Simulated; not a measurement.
# Simulated STM of Be(0001)-(√3×√3)R30°-As, fcc site

Aim: Tersoff-Hamann images and vacuum spectra of Be(0001)-(√3×√3)R30°-As, fcc site.

Program: an electronic-structure code. Level of theory: plane-wave DFT, r2SCAN, built-in PAW, in the first sound run; inputs show where later runs differ. Results are calculated unless marked as measured.

### Step 1. The starting structure

The cell holds 13 atoms: 12 Be and 1 As. Its edges and angles: a = 3.966 Å, b = 3.966 Å, c = 24.132 Å, α = 90.0°, β = 90.0°, γ = 60.0°. Vacuum lies along c.

### Step 2. Relaxation

The structure is relaxed first, because levels and dipoles at a surface follow the positions of the outer atoms.

input.yaml reads:

```yaml
crystal:
  lattice:
    - [3.9663963493, 0.0, 0.0]
    - [1.9831981747, 3.435, 0.0]
    - [0.0, 0.0, 24.1317495328]
  atoms:
    - { symbol: Be, position: [0.0, 0.33333333, 0.3522330608] }
    - { symbol: Be, position: [0.33333333, 0.66666667, 0.3522330608] }
    - { symbol: Be, position: [0.66666667, 0.0, 0.3522330608] }
    - { symbol: Be, position: [0.0, 0.0, 0.4265838656] }
    - { symbol: Be, position: [0.33333333, 0.33333333, 0.4265838656] }
    - { symbol: Be, position: [0.66666667, 0.66666667, 0.4265838656] }
    - { symbol: Be, position: [0.0, 0.33333333, 0.5009346705] }
    - { symbol: Be, position: [0.33333333, 0.66666667, 0.5009346705] }
    - { symbol: Be, position: [0.66666667, 0.0, 0.5009346705] }
    - { symbol: Be, position: [0.0, 0.0, 0.5752854753] }
    - { symbol: Be, position: [0.33333333, 0.33333333, 0.5752854753] }
    - { symbol: Be, position: [0.66666667, 0.66666667, 0.5752854753] }
    - { symbol: As, position: [0.3333333333, 1.0, 0.6477669392] }
kpoints:
  mp_grid: { grid: [8, 8, 1] }
hamiltonian:
  xc: r2scan
scf:
  occupations: { method: fermi_dirac, width: 0.1 }
  convergence: { dr2_threshold: 1.0e-08 }
efield:
  axis: 3
  dipole_correction: true
  ramp_position: 0.97
  ramp_width: 0.06
relax:
  f_tol: 0.015
  max_steps: 90
  constraints: [{ sites: [0, 1, 2, 3, 4, 5] }]
output:
  write_potential: true
  write_density: true
  volumetric_format: npy
```

On the command line:

```
> dft run input.yaml --threads 4 --pin off --max-ram 6144MiB --backend cpu --events-out ev --progress --plain --runs-dir out
```

Numbers of over 12 decimals in the logs are rounded to 6 here.

The log of the run:

```text
Engine: dft, aarch64-unknown-linux-gnu
Pseudopotentials: kind: paw
Pseudopotential: Be, paw, valence charge 2, recommended cutoff 500 eV (meta_gga), Be.paw
Pseudopotential: As, paw, valence charge 15, recommended cutoff 500 eV (meta_gga), As.paw
Functional definition: r2SCAN
  parameter k0 = 0.174
  parameter k1 = 0.065
  parameter a1 = 4.9479
  exchange = r2scan_x(k0 = k0, k1 = k1, a1 = a1)
  correlation = r2scan_c
Crystal: 13 atoms, lattice volume = 328.785 Å³
Basis set: ecut = 500 eV, 8337 PW (Γ), exchange–correlation on 120×120×720 points (64 copies of the dense FFT grid, shifted against one another)
Bands: 33, of which v1, the nominal top of the filled ones, is band 20 counted from 1 (19 counted from 0)
Symmetry: 6 space group operations
Space group: P31m (ITA 157), of the structure as read, at distance tolerance 6.9e-5 Å
k-points: 10 of 64 (time reversal used)
Non-local potential: Be, projectors of the file, l = 0: 2, l = 1: 2, l = 2: 1
Non-local potential: As, projectors of the file, l = 0: 2, l = 1: 2, l = 2: 3, l = 3: 1
PAW form: soft (Blöchl's): semilocal exchange-correlation on the pseudo side does not see the compensation charge
PAW frozen core: Be, regenerated for the run's functional (the file was generated under x = pbe(κ = 0.804, μ = 0.219515), c = pbe(β = 0.066725))
PAW frozen core: As, regenerated for the run's functional (the file was generated under x = pbe(κ = 0.804, μ = 0.219515), c = pbe(β = 0.066725))
PAW one-centre angular grid: Be, 302 points (default); XC on 255 of its mesh's 2635 points in the sphere
PAW one-centre angular grid: As, 590 points (default); XC on 160 Gauss nodes
Initial density: superposition of atomic densities (neutral atoms: chi_scale 0, normalization atom), corrected by the library's trained network
Initial wavefunctions: pseudopotential atomic-orbital guess
Functional: x = r2scan, c = r2scan; τ floored in thin density (d = 2e-4 eV/Å³)
SCF iter   1: F=—  HF=-5981.645911 eV  |F-HF|=—  |Δ(HF+E_count)|=         —  Δρ=5.59e-3  dr2=1.38e0  dr2_τ=2.81e-1  ethr=1.77e-3  p=0.072 e·Å  D=3.98e-2 V/Å  ΔV_dip=-0.96 eV  dr2_dipole=5.12e-1  V_vac-E_F(+/−)=4.46/5.42 eV  ⟨swp⟩=11.7  Hψ=2684  notcnv=0  defer=24
efield: sawtooth ramp at fractional position 0.9700 (set: `efield.ramp_position`, or a place that a band, a saddle search or an elastic batch's reference lends), width 0.0600; the density the first Hamiltonian is built on has a dipole p = 0.072 e·Å; the dipole correction subtracts the counter field D = 3.98e-2 V/Å, which shifts the + side's vacuum level by -0.96 eV against the − side's; the planar-averaged density in the ramp window peaks in size at 1.8e-5 e/Å³
preconditioner: auto → LDOS  [insulator: Δε(μ)=0.246 eV  Ē_g=8.996 eV  σ=0.100 eV  W_gap=0.53  n_scr=44 (ndim 8)  ℏωp=11.0 eV  f_vac=0.541  D(μ)=2.74/eV (n_scr^D=8)  ε∞_Penn≈2.5  β→1.0]
SCF iter   2: F=—  HF=-5981.617933 eV  |F-HF|=—  |Δ(HF+E_count)|=   2.80e-2  Δρ=2.37e-3  dr2=4.64e-2  dr2_τ=1.83e-3  ethr=1.77e-3  p=-0.014 e·Å  D=-7.84e-3 V/Å  ΔV_dip=0.19 eV  dr2_dipole=1.61e-2  V_vac-E_F(+/−)=5.44/5.25 eV  ⟨swp⟩=3.2  Hψ=631  notcnv=0  defer=41
SCF iter   3: F=—  HF=-5981.619721 eV  |F-HF|=—  |Δ(HF+E_count)|=   1.79e-3  Δρ=9.53e-4  dr2=2.34e-2  dr2_τ=4.41e-5  ethr=1.19e-4  p=0.007 e·Å  D=3.70e-3 V/Å  ΔV_dip=-0.09 eV  dr2_dipole=7.51e-3  V_vac-E_F(+/−)=5.21/5.30 eV  ⟨swp⟩=2.6  Hψ=639  notcnv=0  defer=41
SCF iter   4: F=—  HF=-5981.617897 eV  |F-HF|=—  |Δ(HF+E_count)|=   1.82e-3  Δρ=3.50e-4  dr2=3.67e-3  dr2_τ=2.12e-6  ethr=6.01e-5  p=0.007 e·Å  D=3.58e-3 V/Å  ΔV_dip=-0.09 eV  dr2_dipole=1.06e-3  V_vac-E_F(+/−)=5.23/5.32 eV  ⟨swp⟩=1.7  Hψ=334  notcnv=0  defer=41
SCF iter   5: F=—  HF=-5981.617735 eV  |F-HF|=—  |Δ(HF+E_count)|=   1.62e-4  Δρ=8.42e-5  dr2=8.43e-5  dr2_τ=5.12e-7  ethr=9.42e-6  p=0.004 e·Å  D=2.37e-3 V/Å  ΔV_dip=-0.06 eV  dr2_dipole=1.57e-5  V_vac-E_F(+/−)=5.26/5.32 eV  ⟨swp⟩=2.1  Hψ=351  notcnv=0  defer=41
SCF iter   6: F=—  HF=-5981.617756 eV  |F-HF|=—  |Δ(HF+E_count)|=   2.12e-5  Δρ=2.77e-5  dr2=4.22e-6  dr2_τ=7.12e-8  ethr=2.16e-7  p=0.004 e·Å  D=2.38e-3 V/Å  ΔV_dip=-0.06 eV  dr2_dipole=2.07e-7  V_vac-E_F(+/−)=5.26/5.32 eV  ⟨swp⟩=2.5  Hψ=534  notcnv=0  defer=41
SCF iter   7: F=—  HF=-5981.617798 eV  |F-HF|=—  |Δ(HF+E_count)|=   4.20e-5  Δρ=1.01e-5  dr2=1.27e-6  dr2_τ=1.12e-8  ethr=1.08e-8  p=0.004 e·Å  D=2.39e-3 V/Å  ΔV_dip=-0.06 eV  dr2_dipole=1.97e-7  V_vac-E_F(+/−)=5.26/5.32 eV  ⟨swp⟩=2.4  Hψ=576  notcnv=0  defer=41
SCF iter   8: F=—  HF=-5981.617798 eV  |F-HF|=—  |Δ(HF+E_count)|=   5.56e-7  Δρ=3.69e-6  dr2=9.87e-8  dr2_τ=1.22e-9  ethr=3.25e-9  p=0.004 e·Å  D=2.39e-3 V/Å  ΔV_dip=-0.06 eV  dr2_dipole=1.60e-8  V_vac-E_F(+/−)=5.26/5.32 eV  ⟨swp⟩=2.0  Hψ=479  notcnv=0  defer=41
SCF iter   9: F=—  HF=-5981.617798 eV  |F-HF|=—  |Δ(HF+E_count)|=   2.28e-8  Δρ=1.11e-6  dr2=1.21e-8  dr2_τ=8.54e-11  ethr=2.56e-11  p=0.004 e·Å  D=2.39e-3 V/Å  ΔV_dip=-0.06 eV  dr2_dipole=2.89e-9  V_vac-E_F(+/−)=5.26/5.32 eV  ⟨swp⟩=11.0  Hψ=2124  notcnv=0
SCF iter  10: F=-5981.617798 eV  HF=-5981.617798 eV  |F-HF|=5.29e-10  |Δ(HF+E_count)|=   3.64e-9  Δρ=2.90e-7  dr2=5.32e-10  dr2_τ=5.96e-12  ethr=2.56e-11  p=0.004 e·Å  D=2.39e-3 V/Å  ΔV_dip=-0.06 eV  dr2_dipole=7.34e-12  V_vac-E_F(+/−)=5.26/5.32 eV  ⟨swp⟩=9.2  Hψ=1840  notcnv=0
SCF 1 converged in 10 iterations: F = -5981.617798 eV  dr2 = 5.32e-10
  greatest PAW one-centre occupation: 0.999 electrons in one spin orbital (limit 2), on the As atom at site 12 (counted from 0), in its partial waves of l = 2
relax step   1: F+E_penalty+E_count = -5981.61779772 eV  Δ(F+E_penalty+E_count) = +0.000e0 eV  max|allowed force component| = 4.241e-1 eV/Å  Δτ_max = 0.0000 Å  (10 SCF iters, accepted)
Initial density: handed on by an earlier stage of this run
Initial wavefunctions: those handed on with the density
iter 1 solved again at ethr=5.93e-5 eV; its pass at ethr=3.10e-3 eV (dr2=2.31e-2 eV) is discarded
SCF iter   1: F=—  HF=-5981.648104 eV  |F-HF|=—  |Δ(HF+E_count)|=         —  Δρ=1.46e-3  dr2=1.62e-2  dr2_τ=5.59e-3  ethr=5.93e-5  p=0.004 e·Å  D=2.39e-3 V/Å  ΔV_dip=-0.06 eV  dr2_dipole=5.41e-4  V_vac-E_F(+/−)=5.24/5.30 eV  ⟨swp⟩=2.2  Hψ=1466  notcnv=0  defer=42
[...]
SCF iter   2: F=—  HF=-5981.637314 eV  |F-HF|=—  |Δ(HF+E_count)|=   1.10e-5  Δρ=7.24e-5  dr2=7.62e-5  dr2_τ=2.32e-7  ethr=3.28e-7  p=0.008 e·Å  D=4.47e-3 V/Å  ΔV_dip=-0.11 eV  dr2_dipole=6.52e-7  V_vac-E_F(+/−)=5.21/5.32 eV  ⟨swp⟩=3.4  Hψ=754  notcnv=0  defer=41
SCF iter   3: F=—  HF=-5981.637302 eV  |F-HF|=—  |Δ(HF+E_count)|=   1.24e-5  Δρ=2.09e-5  dr2=4.23e-6  dr2_τ=2.84e-8  ethr=1.95e-7  p=0.008 e·Å  D=4.63e-3 V/Å  ΔV_dip=-0.11 eV  dr2_dipole=2.07e-7  V_vac-E_F(+/−)=5.21/5.32 eV  ⟨swp⟩=2.6  Hψ=437  notcnv=0  defer=41
SCF iter   4: F=—  HF=-5981.637345 eV  |F-HF|=—  |Δ(HF+E_count)|=   4.30e-5  Δρ=5.41e-6  dr2=2.51e-7  dr2_τ=1.40e-9  ethr=1.08e-8  p=0.008 e·Å  D=4.63e-3 V/Å  ΔV_dip=-0.11 eV  dr2_dipole=1.88e-8  V_vac-E_F(+/−)=5.21/5.32 eV  ⟨swp⟩=2.3  Hψ=437  notcnv=0  defer=41
SCF iter   5: F=—  HF=-5981.637345 eV  |F-HF|=—  |Δ(HF+E_count)|=   1.75e-8  Δρ=2.22e-6  dr2=4.48e-8  dr2_τ=2.02e-10  ethr=6.44e-10  p=0.008 e·Å  D=4.63e-3 V/Å  ΔV_dip=-0.11 eV  dr2_dipole=1.93e-10  V_vac-E_F(+/−)=5.21/5.32 eV  ⟨swp⟩=2.6  Hψ=517  notcnv=0  defer=41
SCF iter   6: F=-5981.637345 eV  HF=-5981.637345 eV  |F-HF|=2.24e-9  |Δ(HF+E_count)|=   1.38e-8  Δρ=5.90e-7  dr2=4.26e-9  dr2_τ=1.53e-11  ethr=2.56e-11  p=0.008 e·Å  D=4.63e-3 V/Å  ΔV_dip=-0.11 eV  dr2_dipole=5.87e-10  V_vac-E_F(+/−)=5.21/5.32 eV  ⟨swp⟩=10.0  Hψ=1929  notcnv=0
SCF 4 converged in 6 iterations: F = -5981.637345 eV  dr2 = 4.26e-9
relax step   4: F+E_penalty+E_count = -5981.63734513 eV  Δ(F+E_penalty+E_count) = -1.086e-4 eV  max|allowed force component| = 3.248e-3 eV/Å  Δτ_max = 0.0045 Å  (6 SCF iters, accepted)
NSCF: frozen V_eff on 10 k-points
the band table was solved once a step of the walk had ended and its energy, with any forces and stress, was formed, with the checks that follow a solve (2652 applications of the Hamiltonian). They found nothing against the state; the energy, forces and stress were not computed again (output.eigenvalues in the input reference)
iter 1 solved again at ethr=1.09e-11 eV; its pass at ethr=3.10e-3 eV (dr2=4.27e-9 eV) is discarded
SCF iter   1: F=—  HF=-5981.637345 eV  |F-HF|=—  |Δ(HF+E_count)|=         —  Δρ=5.90e-7  dr2=4.27e-9  dr2_τ=1.53e-11  ethr=1.09e-11  p=0.008 e·Å  D=4.63e-3 V/Å  ΔV_dip=-0.11 eV  dr2_dipole=5.87e-10  V_vac-E_F(+/−)=5.21/5.32 eV  ⟨swp⟩=1.0  Hψ=1012  notcnv=0
efield: sawtooth ramp at fractional position 0.9700 (kept from the solve that this one continues, or follows in the run), width 0.0600; the density the first Hamiltonian is built on has a dipole p = 0.008 e·Å; the dipole correction subtracts the counter field D = 4.63e-3 V/Å, which shifts the + side's vacuum level by -0.11 eV against the − side's; the planar-averaged density in the ramp window peaks in size at 2.7e-7 e/Å³
preconditioner: auto → LDOS  [metal: Δε(μ)=0.048 eV  Ē_g=9.028 eV  σ=0.100 eV  W_gap=0.12  n_scr=44 (ndim 8)  ℏωp=11.0 eV  f_vac=0.539  D(μ)=3.40/eV (n_scr^D=10)  β→1.0]
SCF iter   2: F=-5981.637345 eV  HF=-5981.637345 eV  |F-HF|=7.28e-12  |Δ(HF+E_count)|=  7.30e-10  Δρ=3.28e-7  dr2=1.07e-9  dr2_τ=7.24e-12  ethr=1.09e-11  p=0.008 e·Å  D=4.63e-3 V/Å  ΔV_dip=-0.11 eV  dr2_dipole=3.95e-11  V_vac-E_F(+/−)=5.21/5.32 eV  ⟨swp⟩=9.2  Hψ=1843  notcnv=0
SCF 5 converged in 2 iterations: F = -5981.637345 eV  dr2 = 1.07e-9
NSCF: frozen V_eff on 10 k-points
the band table was solved once a step of the walk had ended and its energy, with any forces and stress, was formed, with the checks that follow a solve (1874 applications of the Hamiltonian). They found nothing against the state; the energy, forces and stress were not computed again (output.eigenvalues in the input reference)
WARN: The output density's exchange-correlation potential varies sharply where the density is thin. Do not read a vacuum level from v_tot or v_xc, or from such a field of the output density. On a cell that repeats whose density bears no net charge and no dipole along the vacuum's axis use v_es (v_loc + v_h of the components); under efield.dipole_correction with no amplitude use v_es + v_field, which holds any externa [...]
SCF converged after 2 iterations
Free energy (F): -5981.637345 eV
Harris-Foulkes:  -5981.637345 eV  (|F-HF|=7.28e-12)
Internal energy: -5981.526932 eV  (E = F + TS)
E sigma→0 (E₀):  -5981.582138 eV
Entropy (-TS):   -0.110413 eV (-8.493 meV/atom)
Fermi energy:    -0.449065 eV
Dipole field:    D = 0.004634 V/Å  (p = 0.008420 e·Å, saw-weighted, corrected)
Work function:   Φ+ = 5.2053 eV   Φ− = 5.3171 eV
Levels:          The Fermi level and band energies are counted from a zero that moves with the ramp; work functions are not
--- Per-component energies (eV) ---
  E_band       = -510.517370
  E_kinetic    = 338.011274
  E_local      = -17425.584445  (includes V_loc(G=0)·N_el)
  E_nonlocal   = -619.206415
  E_hartree    = 8659.221949
  E_xc         = -294.846534
  E_vxc        = -343.053471  (∫ρ·V_xc dr)
  E_paw        = -2577.486873  (= ΣΔE_a)
  E_vpaw       = 205.842655  (= ΣTr[D̂ρ^β])
  E_aug_tail   = -0.000009  (compensation charges beyond the density's cutoff)
  E_vtau       = 15.186549  (kinetic-family band-sum trace: ∫τ·v_τ [+ j·A + Jᵃ·Aᵃ] dr)
  E_efield     = 0.000020  (sawtooth field / dipole correction)
  E_vefield    = -0.157063  (∫n·V_field dr)
  E_ewald      = 5939.965834
  E_core_change = -1.601732  (= ΣΔE_core)
  E_smearing   = -0.110413  (= −TS)
  E_closure    = 0.000000  (closes the sum)
  Σ components = -5981.637345   (vs F -5981.637345, Δ=0.00e0)
--- Forces (eV/Å), atoms counted from 1 ---
  atom   1  Be    -0.07057617     0.12224152    -0.13769558
  atom   2  Be    -0.07057617    -0.12224152    -0.13769558
  atom   3  Be     0.14115235    -0.00000000    -0.13769558
  atom   4  Be    -0.06513077     0.00000000     0.13709397
  atom   5  Be     0.03256538     0.05640490     0.13709397
  atom   6  Be     0.03256538    -0.05640490     0.13709397
  atom   7  Be    -0.00156123     0.00270412    -0.00191508
  atom   8  Be    -0.00156123    -0.00270412    -0.00191508
  atom   9  Be     0.00312245    -0.00000000    -0.00191508
  atom  10  Be     0.00309597    -0.00000000     0.00143370
  atom  11  Be    -0.00154799    -0.00268119     0.00143370
  atom  12  Be    -0.00154799     0.00268119     0.00143370
  atom  13  As     0.00000000    -0.00000000     0.00323740
  max |Σ_I F_I| component: 1.16e-5 eV/Å
--- Band table (eV; the first three rows and the last of 10) ---
  k-point 0: bands = [... 16 lower, -1.2582, -1.0682, -1.0682, -0.8365, -0.4609, 0.2453, 0.2453, 1.1638, ... 9 higher]
  k-point 1: bands = [... 16 lower, -1.5792, -1.0756, -0.3379, -0.1459, 0.1052, 0.7429, 0.9536, 1.4798, ... 9 higher]
  k-point 2: bands = [... 16 lower, -2.3191, -1.8718, -1.1172, -0.4867, 0.7685, 1.7459, 2.2635, 2.4280, ... 9 higher]
  k-point 9: bands = [... 16 lower, -2.5111, -2.0180, -0.4710, -0.4131, 0.1908, 2.0712, 2.3289, 3.0024, ... 9 higher]
--- Relaxed structure (4 steps of the walk, 4 accepted, 0 SCFs on fresh bases) ---
  F+E_penalty+E_count = -5981.63734513 eV   max|allowed force component| = 3.248e-3 eV/Å
  atoms:
    - { symbol: Be, position: [-2.7755575615628914e-17, 0.333333, 0.3522330608] }
    - { symbol: Be, position: [0.333333, 0.666667, 0.3522330608] }
    - { symbol: Be, position: [0.666667, 0, 0.3522330608] }
    - { symbol: Be, position: [1.6666666309170175e-9, 0.0, 0.4265838656] }
    - { symbol: Be, position: [0.333333, 0.333333, 0.4265838656] }
    - { symbol: Be, position: [0.666666665, 0.666667, 0.4265838656] }
    - { symbol: Be, position: [-0.000761181, 0.334095, 0.501692] }
    - { symbol: Be, position: [0.333333, 0.665905, 0.501692] }
    - { symbol: Be, position: [0.667428, 0, 0.501692] }
    - { symbol: Be, position: [-0.00502548, 3.077801040521383e-19, 0.577370] }
    - { symbol: Be, position: [0.333333, 0.338359, 0.577370] }
    - { symbol: Be, position: [0.671692, 0.661641, 0.577370] }
    - { symbol: As, position: [0.333333, 1.000000, 0.650506] }
```

The job ended after 32 s (4 threads of Arm Neoverse V1, shared host; peak memory 1.2 GiB; 2.1 min of CPU time).

Step by step:

| step | energy less that of the first step (eV) | largest force component (eV/Å) |
| --- | --- | --- |
| 1 | 0.0000 | 0.4241 |
| 2 | -0.0173 | 0.0961 |
| 3 | -0.0194 | 0.0174 |
| 4 | -0.0195 | 0.0032 |

Forces are held to the 6 operations that the run works with; a distortion that breaks them can't arise in this run.

The atoms that moved most (Å):

```
atom      dx      dy     dz  length
As13   0.000   0.000  0.066   0.066
Be11   0.010   0.017  0.050   0.054
Be12   0.010  -0.017  0.050   0.054
Be10  -0.020   0.000  0.050   0.054
 Be7  -0.002   0.003  0.018   0.019
 Be8  -0.002  -0.003  0.018   0.019
 Be9   0.003   0.000  0.018   0.019
```

This step gave:

```
energy at zero smearing        : -5981.5821 eV
work function, upper face      : 5.205 eV
work function, lower face      : 5.317 eV
dipole along the normal        : 0.008420 e·Å
step between the vacuum levels : -0.1118 eV
```

The relaxation took 4 steps and lowered the energy by 0.020 eV; the largest force on the free atoms ends at 0.0032 eV/Å.

The work function of the upper face is 5.21 eV.

(Part 1 of 4 ends here.)

[Logs are printed without paths, hosts, clocks, repeated set-up lines and the standing remarks that a program may print on its own settings, such as how far it seeks lower states.]

[Hosts, paths, dates, database ids (printed as entryN), source tags and the programs' standing remarks are cut or masked in the printed files.]
